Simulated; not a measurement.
# Calculated records

```json
{"subject": "Li3FeSI2F, from a guessed structure to a relaxed one", "lattice_ang": [[3.6897, -0.0, 0.0], [-0.0, 3.6897, 0.0], [0.0, 0.0, 11.6778]], "atoms": [["I", 1.0, 0.0, 0.7327], ["I", 1.0, 1.0, 0.2673], ["Fe", 1.0, 1.0, 1.0], ["S", 0.5, 0.5, 1.0], ["F", 0.5, 0.5, 0.5], ["Li", 0.5, 0.5, 0.6589], ["Li", 1.0, 1.0, 0.5], ["Li", 0.5, 0.5, 0.3411]], "method": "DFT, PBE, plane-wave PAW, files of the set soft_1, scalar-relativistic, ferromagnetic start, cell and ions relaxed at zero pressure; PAW set soft_1 (and 1 further level or step)", "program": "unnamed code", "settings_of_one_run": "cutoff 420 eV, 7×7×3 k-mesh, Fermi-Dirac occupations, smearing width 0.05 eV, collinear spin, PAW set soft 1, starting moments 0 0 3 0 0 0 0 0 μB", "cost": "2 runs, 2 min in all on 4 threads of Arm Neoverse V1, shared host (the runs of this entry)", "notes": "The run is spin-polarised, with a total moment of 3.84 μB a cell (absolute 3.87). Bands cross the Fermi level, so it is a metal or semimetal at this level. Spin-orbit coupling is left out, which can matter for elements this heavy.", "results": {"space_group_relaxed": "P4/mmm", "conventional_cell": "a = 3.690, b = 3.690, c = 11.678 Å; α = 90.0°, β = 90.0°, γ = 90.0°", "volume_per_atom": "19.87 Å³ (guess 19.92)", "total_moment": "3.84 μB in the cell of 8 atoms"}}
```

[Logs are printed without paths, hosts, clocks, repeated set-up lines and the standing remarks that a program may print on its own settings, such as how far it seeks lower states.]

[Hosts, paths, dates, database ids (printed as entryN), source tags and the programs' standing remarks are cut or masked in the printed files.]
